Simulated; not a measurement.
**Quasiparticle gap of CsH (rocksalt (001) film, 2 layers)**

Wanted: the fundamental gap of CsH (rocksalt (001) film, 2 layers) with a many-body correction, and what it costs.

Main program and level: unnamed code; LDA, then G0W0 on it, plane waves, PAW.

### Step 1. The structure

The cell holds 4 atoms: 2 Cs and 2 H. Cell: a = 4.509 Å, b = 4.509 Å, c = 33.600 Å, α = 90.0°, β = 90.0°, γ = 90.0°. It derives from CsH. Vacuum lies along c.

The start is a generated structure, not a measured one. Spin-orbit coupling is left out unless a step names it. The default PAW set here is soft_2. Its files were made with PBE. The Coulomb interaction is cut off across the vacuum.

### Step 2. Relaxation

Gaps follow bond lengths, so the structure is brought to rest first.

This step: DFT, LDA, plane waves, PAW.

Contents of input.yaml:

```yaml
crystal:
  lattice:
    - [4.5085128368, 0.0, 0.0]
    - [0.0, 4.5085128368, 0.0]
    - [0.0, 0.0, 33.6]
  atoms:
    - { symbol: Cs, position: [0.0, 0.0, 0.4525595238] }
    - { symbol: H, position: [0.5, 0.5, 0.4525595238] }
    - { symbol: Cs, position: [0.5, 0.5, 0.5474404762] }
    - { symbol: H, position: [0.0, 0.0, 0.5474404762] }
  periodic: [true, true, false]
kpoints:
  mp_grid: { grid: [6, 6, 1] }
hamiltonian:
  xc: lda
scf:
  occupations: { method: fermi_dirac, width: 0.02 }
relax:
  f_tol: 0.02
  max_steps: 100
output:
  write_density: true
  write_potential: true
  elf: true
  volumetric_format: npy
```

Started as:

```console
dft run input.yaml --threads 4 --pin off --max-ram 17510MiB --backend cpu --events-out ev --progress --plain --runs-dir out
```

Numbers of over 12 decimals in the logs are rounded to 6 here.

Output:

```text
Engine: dft, aarch64-unknown-linux-gnu
Pseudopotentials: kind: paw
Pseudopotential: Cs, paw, valence charge 9, recommended cutoff 420 eV (normal), Cs.paw
Pseudopotential: H, paw, valence charge 1, recommended cutoff 420 eV (normal), H.paw
Functional definition: SPW92
  exchange = slater_x
  correlation = pw_c
Crystal: 4 atoms, lattice volume = 682.977 Å³
Basis set: ecut = 420 eV, 13409 PW (Γ)
Bands: 14, of which v1, the nominal top of the filled ones, is band 10 counted from 1 (9 counted from 0)
Symmetry: 16 space group operations
Space group: P4/nmm (ITA 129), of the structure as read, at distance tolerance 8.8e-5 Å
k-points: 10 of 36
Non-local potential: Cs, projectors of the file, l = 0: 3, l = 1: 2, l = 2: 2, l = 3: 2
Non-local potential: H, projectors of the file, l = 0: 2, l = 1: 1
PAW form: soft (Blöchl's): semilocal exchange-correlation on the pseudo side does not see the compensation charge
PAW frozen core: Cs, regenerated for the run's functional, and the local potential with it (the file was generated under x = pbe(κ = 0.804, μ = 0.219515), c = pbe(β = 0.066725))
PAW one-centre angular grid: Cs, 194 points (default); XC on 64 Gauss nodes
PAW one-centre angular grid: H, 110 points (default); XC on 64 Gauss nodes
Initial density: superposition of atomic densities (neutral atoms: chi_scale 0, normalization atom), corrected by the library's trained network
Initial wavefunctions: pseudopotential atomic-orbital guess
Functional: x = slater, c = lda
SCF iter   1: F=—  HF=-11041.415079 eV  |F-HF|=—  |Δ(HF+E_count)|=         —  Δρ=3.46e-3  dr2=9.74e-2  ethr=1.77e-3  ⟨swp⟩=14.9  Hψ=1457  notcnv=0
preconditioner: auto → Resta (q_TF=auto, 1.515 Å⁻¹)  ε∞=1.3  [insulator: Δε(μ)=2.329 eV  Ē_g=9.801 eV  σ=0.020 eV  W_gap=1.00  n_scr=44 (ndim 8)  ℏωp=5.7 eV  f_vac=0.766  D(μ)=0.00/eV (n_scr^D=0)  ε∞_Penn≈1.3  vacuum switching on, ρ_ref=7.0e-3 e/Å³]
SCF iter   2: F=—  HF=-11041.382435 eV  |F-HF|=—  |Δ(HF+E_count)|=   3.26e-2  Δρ=6.75e-4  dr2=2.85e-3  ethr=4.87e-4  ⟨swp⟩=2.2  Hψ=278  notcnv=0
SCF iter   3: F=—  HF=-11041.382453 eV  |F-HF|=—  |Δ(HF+E_count)|=   1.75e-5  Δρ=2.00e-4  dr2=2.76e-4  ethr=1.43e-5  ⟨swp⟩=3.7  Hψ=300  notcnv=0
SCF iter   4: F=—  HF=-11041.382849 eV  |F-HF|=—  |Δ(HF+E_count)|=   3.96e-4  Δρ=6.71e-5  dr2=6.32e-5  ethr=1.38e-6  ⟨swp⟩=3.8  Hψ=333  notcnv=0
iter 5 did not close the SCF: its close was put off for the readings that it lacked (scf_convergence_deferred on its scf_iter line)
SCF iter   5: F=-11041.382826 eV  HF=-11041.382829 eV  |F-HF|=2.70e-6  |Δ(HF+E_count)|=   2.08e-5  Δρ=1.85e-5  dr2=3.73e-6  ethr=3.16e-7  ⟨swp⟩=2.2  Hψ=236  notcnv=0
SCF iter   6: F=-11041.382826 eV  HF=-11041.382827 eV  |F-HF|=9.93e-7  |Δ(HF+E_count)|=   1.21e-6  Δρ=1.22e-5  dr2=1.51e-6  ethr=1.86e-8  ⟨swp⟩=10.8  Hψ=1189  notcnv=0
SCF 1 converged in 6 iterations: F = -11041.382826 eV  dr2 = 1.51e-6
  greatest PAW one-centre occupation: 0.929 electrons in one spin orbital (limit 2), on the Cs atom at site 2 (counted from 0), in its partial waves of l = 0
relax step   1: F+E_penalty+E_count = -11041.38282642 eV  Δ(F+E_penalty+E_count) = +0.000e0 eV  max|allowed force component| = 1.608e-1 eV/Å  Δτ_max = 0.0000 Å  (6 SCF iters, dr2 threshold 1.00e-5 eV, accepted)
[...]
relax step   2: F+E_penalty+E_count = -11041.41870799 eV  Δ(F+E_penalty+E_count) = -3.588e-2 eV  max|allowed force component| = 9.425e-2 eV/Å  Δτ_max = 0.1961 Å  (5 SCF iters, dr2 threshold 1.62e-6 eV, accepted)
[...]
relax step   3: F+E_penalty+E_count = -11041.41649475 eV  Δ(F+E_penalty+E_count) = +2.213e-3 eV  max|allowed force component| = 1.185e-1 eV/Å  Δτ_max = 0.1135 Å  (5 SCF iters, dr2 threshold 5.55e-7 eV, rejected (line search))
[...]
relax step   4: F+E_penalty+E_count = -11041.42393824 eV  Δ(F+E_penalty+E_count) = -5.230e-3 eV  max|allowed force component| = 4.818e-3 eV/Å  Δτ_max = 0.0526 Å  (5 SCF iters, accepted)
NSCF: frozen V_eff on 10 k-points
the band table was solved once a step of the walk had ended and its energy, with any forces and stress, was formed, with the checks that follow a solve (1537 applications of the Hamiltonian). They found nothing against the state; the energy, forces and stress were not computed again (output.eigenvalues in the input reference)
WARN: The output density's exchange-correlation potential varies sharply where the density is thin. Do not read a vacuum level from v_tot or v_xc, or from such a field of the output density. On a cell that repeats whose density bears no net charge and no dipole along the vacuum's axis use v_es (v_loc + v_h of the components); under efield.dipole_correction with no amplitude use v_es + v_field, which holds any externa [...]
SCF converged after 5 iterations
Free energy (F): -11041.423938 eV
Harris-Foulkes:  -11041.423938 eV  (|F-HF|=8.64e-9)
Internal energy: -11041.423938 eV  (E = F + TS)
E sigma→0 (E₀):  -11041.423938 eV
Fermi energy:    -2.120350 eV
--- Per-component energies (eV) ---
  E_band       = -253.939776
  E_kinetic    = 309.144772
  E_local      = -12203.568370  (includes V_loc(G=0)·N_el)
  E_nonlocal   = 67.529829
  E_hartree    = 5947.530294
  E_xc         = -362.138782
  E_vxc        = -274.793991  (∫ρ·V_xc dr)
  E_paw        = -9806.546471  (= ΣΔE_a)
  E_vpaw       = -47.316090  (= ΣTr[D̂ρ^β])
  E_aug_tail   = -0.002019  (compensation charges beyond the density's cutoff)
  E_ewald      = 5006.085695
  E_core_change = 0.541113  (= ΣΔE_core)
  E_smearing   = -0.000000  (= −TS)
  E_closure    = 0.000000  (closes the sum)
  Σ components = -11041.423938   (vs F -11041.423938, Δ=0.00e0)
--- Forces (eV/Å), atoms counted from 1 ---
  atom   1  Cs     0.00000000     0.00000000     0.00458094
  atom   2  H      0.00000000     0.00000000     0.00481765
  atom   3  Cs     0.00000000     0.00000000    -0.00458094
  atom   4  H      0.00000000     0.00000000    -0.00481765
  max |Σ_I F_I| component: 8.67e-19 eV/Å
--- Band table (eV; the first three rows and the last of 10) ---
  k-point 0: bands = [... 6 lower, -11.2865, -11.2865, -4.6887, -4.2798, -0.8601 (-0.8602°), -0.5495 (-0.5502°), -0.0498, 0.2945]
  k-point 1: bands = [... 6 lower, -11.3989, -11.2870, -4.4219, -4.0619, -0.7781 (-0.7781°), -0.3901 (-0.3906°), 0.0998, 0.4836]
  k-point 2: bands = [... 6 lower, -11.3846, -11.2967, -3.8283, -3.5989, -0.7985 (-0.7985°), -0.1162 (-0.1162°), 0.0473, 0.3016]
  k-point 9: bands = [... 6 lower, -11.6011, -11.6011, -4.1332, -4.1332, 0.1352, 0.1352, 1.4770, 1.4770]
  ° read free of the cell's end (the report's vacuum.weakly_bound_levels)
--- Relaxed structure (4 steps of the walk, 3 accepted, 0 SCFs on fresh bases) ---
  F+E_penalty+E_count = -11041.42393824 eV   max|allowed force component| = 4.818e-3 eV/Å
  cell:  # Å, volume = 682.9767 Å³
    - [4.5085128368, 0.0, 0.0]
    - [0.0, 4.5085128368, 0.0]
    - [0.0, 0.0, 33.6]
  atoms:
    - { symbol: Cs, position: [0, 0, 0.454553] }
    - { symbol: H, position: [0.5, 0.5, 0.458227] }
    - { symbol: Cs, position: [0.5, 0.5, 0.545447] }
    - { symbol: H, position: [0, 0, 0.541773] }
```

Elapsed: 7.4 s, on 4 threads of Arm Neoverse V2, shared host; peak memory 0.74 GiB; 24 s of CPU time.

Relaxation path:

```csv
step,energy less that of the first step (eV),largest force component (eV/Å)
1,0.0000,0.1608
2,-0.0359,0.0942
3,-0.0337,0.1185
4,-0.0411,0.0048
```

Relaxation step 3 was tried and not accepted.

The run keeps the 16 symmetry operations that it works with, so distortions that break them were not tested.

The atoms that moved most (Å):

```csv
atom,dx,dy,dz,length
H4,0.000,0.000,-0.190,0.190
H2,0.000,0.000,0.190,0.190
Cs1,0.000,0.000,0.067,0.067
Cs3,0.000,0.000,-0.067,0.067
```

Final coordinates:

```cif
data_structure
_symmetry_space_group_name_H-M 'P 1'
_symmetry_Int_Tables_number 1
_cell_length_a 4.5085
_cell_length_b 4.5085
_cell_length_c 33.6000
_cell_angle_alpha 90.000
_cell_angle_beta 90.000
_cell_angle_gamma 90.000
_cell_volume 682.98
loop_
_atom_site_label
_atom_site_type_symbol
_atom_site_fract_x
_atom_site_fract_y
_atom_site_fract_z
_atom_site_occupancy
Cs1 Cs 0.00000 0.00000 0.45455 1
H2 H 0.50000 0.50000 0.45823 1
Cs3 Cs 0.50000 0.50000 0.54545 1
H4 H 0.00000 0.00000 0.54177 1
```

### Step 3. The LDA band structure

The cheap functional maps the bands first; the places of the edges decide which points the dearer methods must see.

The cell differs from the one that the last finished run ended in (c 33.600 → 29.300 Å).

Contents of input.yaml:

```yaml
crystal:
  lattice:
    - [4.5085128368, 0.0, 0.0]
    - [0.0, 4.5085128368, 0.0]
    - [0.0, 0.0, 29.3]
  atoms:
    - { symbol: Cs, position: [0.0, 0.0, 0.4478835981] }
    - { symbol: H, position: [0.5, 0.5, 0.4520968075] }
    - { symbol: Cs, position: [0.5, 0.5, 0.5521164019] }
    - { symbol: H, position: [0.0, 0.0, 0.5479031925] }
  periodic: [true, true, false]
kpoints:
  mp_grid: { grid: [4, 4, 1] }
  band_path:
    path: [[0, 0, 0], [0.5, 0, 0], [0.5, 0.5, 0], [0, 0.5, 0], [0, 0, 0]]
    npoints: 10
hamiltonian:
  xc: lda
scf:
  occupations: { method: fermi_dirac, width: 0.02 }
  n_extra_bands: 5
output:
  eigenvalues: true
  forces: true
  stress: true
  write_density: true
  write_potential: true
  elf: true
  volumetric_format: npy
```

Output:

```text
[...]
Crystal: 4 atoms, lattice volume = 595.572 Å³
Basis set: ecut = 420 eV, 11681 PW (Γ)
Bands: 15, of which v1, the nominal top of the filled ones, is band 10 counted from 1 (9 counted from 0)
Symmetry: 16 space group operations
[...]
k-points: 6 of 16
[...]
SCF iter   1: F=—  HF=-11041.447649 eV  |F-HF|=—  |Δ(HF+E_count)|=         —  Δρ=3.44e-3  dr2=7.70e-2  ethr=1.77e-3  ⟨swp⟩=13.7  Hψ=893  notcnv=0
[...]
SCF iter   7: F=-11041.422837 eV  HF=-11041.422837 eV  |F-HF|=2.71e-9  |Δ(HF+E_count)|=   1.19e-7  Δρ=7.01e-7  dr2=3.63e-9  ethr=5.00e-10  ⟨swp⟩=21.3  Hψ=889  notcnv=0
SCF 1 converged in 7 iterations: F = -11041.422837 eV  dr2 = 3.63e-9
[...]
NSCF: frozen V_eff on 41 k-points
[...]
SCF converged after 7 iterations
Free energy (F): -11041.422837 eV
[...]
Internal energy: -11041.422837 eV  (E = F + TS)
E sigma→0 (E₀):  -11041.422837 eV
Fermi energy:    -2.117649 eV
[...]
--- Forces (eV/Å), atoms counted from 1 ---
  atom   1  Cs     0.00000000     0.00000000     0.00310356
  atom   2  H     -0.00000000     0.00000000     0.00613457
  atom   3  Cs     0.00000000     0.00000000    -0.00310356
  atom   4  H     -0.00000000     0.00000000    -0.00613457
  max |Σ_I F_I| component: 3.16e-30 eV/Å
--- 2D stress c σ (N/m, compression-positive) ---
       -1.119267       0.000000       0.000000
        0.000000      -1.119267       0.000000
        0.000000       0.000000       0.000000
  P = ½ c Tr σ = -1.1193 N/m
--- Band table (eV; the first three rows and the last of 6) ---
  k-point 0: bands = [... 6 lower, -11.2863, -11.2863, -4.6877, -4.2786, -0.8594 (-0.8601°), -0.5467 (-0.5499°), -0.0495 (-0.0494°), 0.4873, ... 1 higher]
  k-point 1: bands = [... 6 lower, -11.4133, -11.2895, -4.1391, -3.8350, -0.7472 (-0.7473°), -0.2030 (-0.2047°), 0.1848 (0.1815°), 0.4342, ... 1 higher]
  k-point 2: bands = [... 6 lower, -11.3294, -11.3294, -3.3991, -3.3991, -0.8029, -0.8029, 0.4415, 0.4415, ... 1 higher]
  k-point 5: bands = [... 6 lower, -11.6009, -11.6009, -4.1320, -4.1320, 0.1356, 0.1356, 1.4772, 1.4772, ... 1 higher]
  ° read free of the cell's end (the report's vacuum.weakly_bound_levels)
```

The job ended after 4.6 s (4 threads; peak memory 0.71 GiB).

Reading the cycles: dr2 is the Hartree energy of the density residual (eV), the measure of convergence; HF is the Harris–Foulkes estimate of the energy, which meets the free energy F at convergence.

This step gave:

| Quantity | Value |
| --- | --- |
| filled bands | 10 |
| gap | 2.530 eV |
| valence top at | k = (0.450, 0.000, 0.000) |
| conduction bottom at | k = (0.450, 0.000, 0.000) |
| least direct gap | 2.530 eV |
| cell height | 29.30 Å |
| thickness between outer atoms | 3.054 Å |
| ionisation potential (top face) | 3.392 eV |
| electron affinity (top face) | 0.8619 eV |

The gap is direct, at (0.450, 0.000, 0.000).

The electronic bands at the labelled points (eV, zero at the top of the highest nominally filled band):

```csv
point,band 7,band 8,band 9,band 10,band 11,band 12,band 13,band 14
Γ,-7.89,-7.89,-1.30,-0.89,2.53,2.85,3.34,3.88
halfway,-8.02,-7.90,-0.75,-0.44,2.65,3.19,3.58,3.83
X,-7.94,-7.94,-0.01,-0.01,2.59,2.59,3.83,3.83
halfway,-8.09,-8.09,-0.40,-0.40,3.25,3.25,4.21,4.21
S,-8.21,-8.21,-0.74,-0.74,3.53,3.53,4.87,4.87
halfway,-8.09,-8.09,-0.40,-0.40,3.25,3.25,4.21,4.21
Y,-7.94,-7.94,-0.01,-0.01,2.59,2.59,3.83,3.83
halfway,-8.02,-7.90,-0.75,-0.44,2.65,3.19,3.58,3.83
Γ,-7.89,-7.89,-1.30,-0.89,2.53,2.85,3.34,3.88
```

The electronic bands as a text plot (rows in eV, shown from -8.0 to 4.0 only):

```
    3.7 |++++ +++++++++++++     ++++++++++      ++++++++++++  +++
    3.2 |+++++++++++        ++++          ++++        +++++++++++
    2.7 |+++++++++++++++++++                  +++++++++++++++++++
    2.2 |
    1.7 |
    1.2 |
    0.7 |
    0.2 |            *                              *
   -0.3 |      ****************            ****************
   -0.8 |*********             ************             *********
   -1.3 |*****                                              *****
   -1.8 |
   -2.3 |
   -2.8 |
   -3.3 |
   -3.8 |
   -4.3 |
   -4.8 |
   -5.3 |
   -5.8 |
   -6.3 |
   -6.8 |
   -7.3 |
   -7.8 |******************                     *****************
         Γ             X             S             Y            Γ
```

Valence density in the ca plane at fractional y = 0.000, with atoms of Cs and H within 0.2 Å of it. It is the smooth field of the valence electrons, not physical close to the nuclei.

Ten steps, logarithmic in the rise over the least value, from '0' (0.0 e/Å³) to '9' (1.2 e/Å³), each cell a mean:
```
00000000000000001368988997556897532100000000
00000000000000001357999986445665431100000000
00000000000000000236788864333444321000000000
00000000000000000123556542222332211000000000
00000000000000000011233321111222110000000000
00000000000000000001111111111111110000000000
00000000000000000001222211111121110000000000
00000000000000000012344432112222210000000000
00000000000000000134677653223333211000000000
00000000000000001247899975334555421000000000
00000000000000001368999997446776532100000000
00000000000000001469975997557998532100000000
```
Columns run along c (16.0 Å, from fractional 0.18 to 0.72 of the cell), rows up along a (4.5 Å). Atoms in or near the plane, at fractional coordinates: Cs at (0.45, 0.00), H at (0.55, 0.00).

Electrostatic potential energy in the ca plane at fractional y = 0.000, with atoms of Cs and H within 0.2 Å of it. With pseudopotentials it is smooth inside the atoms' cores, unlike the true potential.

Values in eV, 7 rows by 16 columns, each cell a mean:
```
  0   0   0   0   0  -1  -4 -24 -26  -5  -3  -3   2   1   0   0
  0   0   0   0   0   0  -2 -12 -13  -2   1   1   1   0   0   0
  0   0   0   0   0   0  -1  -2  -2   0   0   0   0   0   0   0
  0   0   0   0   0   0   0   0  -1   0   0   0   0   0   0   0
  0   0   0   0   0   0  -1  -3  -3  -1   1   1   0   0   0   0
  0   0   0   0   0   0  -2 -17 -19  -2   1   1   1   0   0   0
  0   0   0   0   0  -1  -5 -25 -26  -6  -7  -7   2   1   0   0
```
Columns run along c (16.0 Å, from fractional 0.18 to 0.72 of the cell; values clipped at the 3rd and 97th percentile), rows up along a (4.5 Å). Atoms in or near the plane, at fractional coordinates: Cs at (0.45, 0.00), H at (0.55, 0.00).

(Continued in part 2 of 2.)

[Paths, hosts, dates, memory and timing lines, banners, echoed tables and standing remarks are left out of the program output.]

[Logs are printed without paths, hosts, clocks, repeated set-up lines and the standing remarks that a program may print on its own settings, such as how far it seeks lower states.]

[Runs of the session that timed out or met a known fault of the program may be left out.]

[Cells called generated may have been cut or substituted from an entry of the Crystallography Open Database or the Materials Project.]

[Hosts, paths, dates, database ids (printed as entryN), source tags and the programs' standing remarks are cut or masked in the printed files.]
